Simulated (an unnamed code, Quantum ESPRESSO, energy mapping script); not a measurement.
**From total energies to J, by hand: CrTe in the rock-salt structure**

Given the energies of a few magnetic orders of CrTe in the rock-salt structure, solve for the couplings by hand and predict the energy of an order left out.

Main program and level: Quantum ESPRESSO 7.5; PBE with U = 3.15 eV on Cr d, ortho-atomic projectors; plane waves, U on orthogonalised atomic orbitals unless named otherwise, collinear spin, no spin–orbit coupling.

### 1. The starting structure

It takes space group Fm-3m (No. 225, cubic). Conventional cell: a = 5.752 Å, b = 5.752 Å, c = 5.752 Å, α = 90.00°, β = 90.00°, γ = 90.00°. Nearest to Cr lie 6 Te at 2.88 Å. Te has 6 Cr at 2.88 Å nearest. rocksalt prototype, lattice guessed from radii. Farther neighbours and most contacts between anions are not listed.

As a file:

```cif
data_structure
_symmetry_space_group_name_H-M 'Fm-3m'
_symmetry_Int_Tables_number 225
_cell_length_a 5.7520
_cell_length_b 5.7520
_cell_length_c 5.7520
_cell_angle_alpha 90.000
_cell_angle_beta 90.000
_cell_angle_gamma 90.000
_cell_volume 190.31
loop_
_atom_site_label
_atom_site_type_symbol
_atom_site_symmetry_multiplicity
_atom_site_Wyckoff_symbol
_atom_site_fract_x
_atom_site_fract_y
_atom_site_fract_z
_atom_site_occupancy
Cr1 Cr 4 a 0.00000 0.00000 0.00000 1
Te1 Te 4 b 0.50000 0.00000 0.00000 1
```

This cell was built for the study (rocksalt prototype, lattice guessed from radii), not taken from an experiment; the compound need not form in this structure.

The cell was relaxed beforehand in the unnamed code under PBEsol with U = 3.68 eV on Cr d, ortho-atomic projectors, from parallel moments.

The potential files are GBRV's for PBE; pw.x takes the functional from them.

### 2. Two of the runs

The parallel order and one order with opposed moments, in one cell and on one mesh:

Input file pw.in:

```
&control
  calculation = 'scf'
  prefix = 'pw'
  outdir = './tmp/'
  pseudo_dir = './pseudo/'
  verbosity = 'low'
/
&system
  ibrav = 0
  nat = 4
  ntyp = 2
  ecutwfc = 45
  ecutrho = 360
  nbnd = 35
  occupations = 'smearing'
  smearing = 'fd'
  degauss = 0.00367493
  nspin = 2
  starting_magnetization(1) = 0.2143
/
&electrons
  conv_thr = 1.0e-08
  electron_maxstep = 120
  mixing_beta = 0.3
  mixing_mode = 'plain'
/
ATOMIC_SPECIES
  Cr 51.9961 Cr.upf
  Te 127.6000 Te.upf
CELL_PARAMETERS angstrom
  0.00000000 -2.87601609 -2.87601609
  -2.87601609 0.00000000 -2.87601609
  2.87601609 2.87601609 -5.75203218
ATOMIC_POSITIONS crystal
  Cr 0.50000000 0.50000000 0.50000000
  Cr 0.00000000 0.00000000 0.00000000
  Te 0.75000000 0.75000000 0.75000000
  Te 0.25000000 0.25000000 0.25000000
K_POINTS automatic
  10 10 10 0 0 0
HUBBARD {ortho-atomic}
U Cr-3d 3.15
```

Run with:

```sh
$ OMP_NUM_THREADS=1 mpirun -n 8 pw.x -nk 8 -in pw.in > pw.out
```

The program printed:

```text
Program PWSCF v.7.5 starts
[...]
unit-cell volume          =     642.1412 (a.u.)^3
     number of atoms/cell      =            4
[...]
number of electrons       =        40.00
     number of Kohn-Sham states=           35
     kinetic-energy cutoff     =      45.0000  Ry
     charge density cutoff     =     360.0000  Ry
     scf convergence threshold =      1.0E-08
[...]
xc contribution           =     -74.44587970 Ry
     ewald contribution        =    -229.40018865 Ry
     Hubbard energy            =       0.14674132 Ry
     total magnetization       =     8.00 Bohr mag/cell
     absolute magnetization    =     9.23 Bohr mag/cell
     convergence has been achieved in  12 iterations
=------------------------------------------------------------------------------=
   JOB DONE.
=------------------------------------------------------------------------------=
[key lines of the parts left out:]
!    total energy              =    -403.81897573 Ry
the Fermi energy is     9.0238 ev
```

Wall time 63 s (8 MPI ranks of Arm Neoverse V2, shared host); peak memory 1.5 GiB.

pw.in, as its differences from that of step 2:

```diff
@@ -10,6 +10,6 @@
   nat = 4
-  ntyp = 2
+  ntyp = 3
   ecutwfc = 45
   ecutrho = 360
-  nbnd = 35
+  nbnd = 31
   occupations = 'smearing'
@@ -19,2 +19,3 @@
   starting_magnetization(1) = 0.2143
+  starting_magnetization(2) = -0.2143
 /
@@ -27,3 +28,4 @@
 ATOMIC_SPECIES
-  Cr 51.9961 Cr.upf
+  Cr1 51.9961 Cr.upf
+  Cr2 51.9961 Cr.upf
   Te 127.6000 Te.upf
@@ -34,4 +36,4 @@
 ATOMIC_POSITIONS crystal
-  Cr 0.50000000 0.50000000 0.50000000
-  Cr 0.00000000 0.00000000 0.00000000
+  Cr1 0.50000000 0.50000000 0.50000000
+  Cr2 0.00000000 0.00000000 0.00000000
   Te 0.75000000 0.75000000 0.75000000
@@ -41,2 +43,3 @@
 HUBBARD {ortho-atomic}
-U Cr-3d 3.15
+U Cr1-3d 3.15
+U Cr2-3d 3.15
```

The program printed:

```text
[banner, memory and clock lines left out]
Program PWSCF v.7.5 starts
[...]
unit-cell volume          =     642.1412 (a.u.)^3
     number of atoms/cell      =            4
[...]
number of electrons       =        40.00
     number of Kohn-Sham states=           31
     kinetic-energy cutoff     =      45.0000  Ry
     charge density cutoff     =     360.0000  Ry
[...]
The total energy is F=E-TS. E is the sum of the following terms:
     one-electron contribution =    -228.03129434 Ry
     hartree contribution      =     127.95614760 Ry
     xc contribution           =     -74.43536967 Ry
     ewald contribution        =    -229.40018865 Ry
     Hubbard energy            =       0.14587836 Ry
     total magnetization       =    -0.00 Bohr mag/cell
     absolute magnetization    =     8.86 Bohr mag/cell
     convergence has been achieved in  14 iterations
[key lines of the parts left out:]
!    total energy              =    -403.76768284 Ry
the Fermi energy is     9.2123 ev
```

Run time: 65 s. Hardware: 8 MPI ranks; peak memory 1.5 GiB; 8.6 min of CPU time.

At zero occupation width the energies are -5494.23067 and -5493.51976 eV for 2 Cr atoms, so ΔE = 1000 × (-5493.51976 − (-5494.23067)) / 2 = 355.46 meV a magnetic atom.

### 3. The orders used, and who is opposed

Each order is measured in this way from the parallel run of its own cell. n counts, for a mean magnetic atom, the neighbours of each shell whose moment is opposed.

| order | ΔE (meV) | n at 4.07 Å (of 12) | n at 5.75 Å (of 6) |
| --- | --- | --- | --- |
| compensated +− in cell A | 355.46 | 6 | 6 |
| compensated +− in cell B | 51.13 | 8 | 0 |
| uncompensated ++− in cell C | ? | 4 | 4 |

Wanted: the couplings, and ΔE of the order “uncompensated ++− in cell C”.

### 4. The equations

With E = −Σ J e·e over ordered pairs of unit vectors, an atom's energy is −Σ J (z − 2n), since each opposed neighbour turns +1 into −1. Against the parallel order, ΔE = 2 Σ n J:

- 12 J₁ + 12 J₂ = 355.46
- 16 J₁ = 51.13

Cramer's rule: the determinant of the left side is D = -192; with the column of each J replaced by the energies it is D₁ = -613.6 and D₂ = -5074. So J₁ = 3.20 meV and J₂ = 26.4 meV.

### 5. The order left out

ΔE = 8 × (3.20) + 8 × (26.4) = 236.97 meV.

### 6. Mean-field temperature

In the lowest order (parallel) a spin feels the field h = 2 J₀ m with J₀ = Σ J (z − 2n) = (3.20) × (12) + (26.4) × (6) = 196.9 meV. For classical unit spins m ≈ h/3k_BT near the transition, so k_BT = 2 J₀/3 and T = 2 × 196.9 / (3 × 0.08617) = 1523 K.

### 7. What came out

- J₁, Cr–Cr at 4.07 Å: 3.20 meV
- J₂, Cr–Cr at 5.75 Å: 26.4 meV
- ΔE predicted for the withheld order: 237 meV
- ΔE of the withheld run: 210 meV
- mean-field temperature by hand: 1523 K

In words: The hand solution predicts 236.97 meV and the withheld run gave 210.44 meV, a miss of 26.53 meV on a scale of 355 meV. Farther shells, terms beyond the Heisenberg form or the mesh can cause that. A least-squares fit to all 4 orders gives 3.30, 25.5 and -0.228 meV, with a third shell at 7.04 Å that the hand model leaves out. The least-squares couplings give 1450 K in mean field and 1109 K by Monte Carlo, which keeps the fluctuations. Every order is gapless on its mesh at this level, so a short model of fixed moments is a rougher picture than for an insulator. This set was picked because its moments stay put and its equations are well conditioned; many sets are less well behaved. Shells left out of the hand model add to these values wherever the orders used reverse them, so each J is partly a sum. A fit with one more shell, at 8.13 Å, gives 5.4, 26, -1.1 and -2.2 meV and 1317 K in mean field. The cell was built from a prototype and relaxed; a distortion that needs a larger cell, or another structure that the compound may prefer, is not captured.

[Logs and program files are shortened in this print: banners, set-up blocks, solver, clock and traceback lines can be left out without a mark of their own.]

[Logs are printed without paths, hosts, clocks, repeated set-up lines and the standing remarks that a program may print on its own settings, such as how far it seeks lower states.]

[Hosts, paths, dates, database ids (printed as entryN), source tags and the programs' standing remarks are cut or masked in the printed files.]

[Where a cell is said to come from a database of computed structures, the database is the Materials Project.]
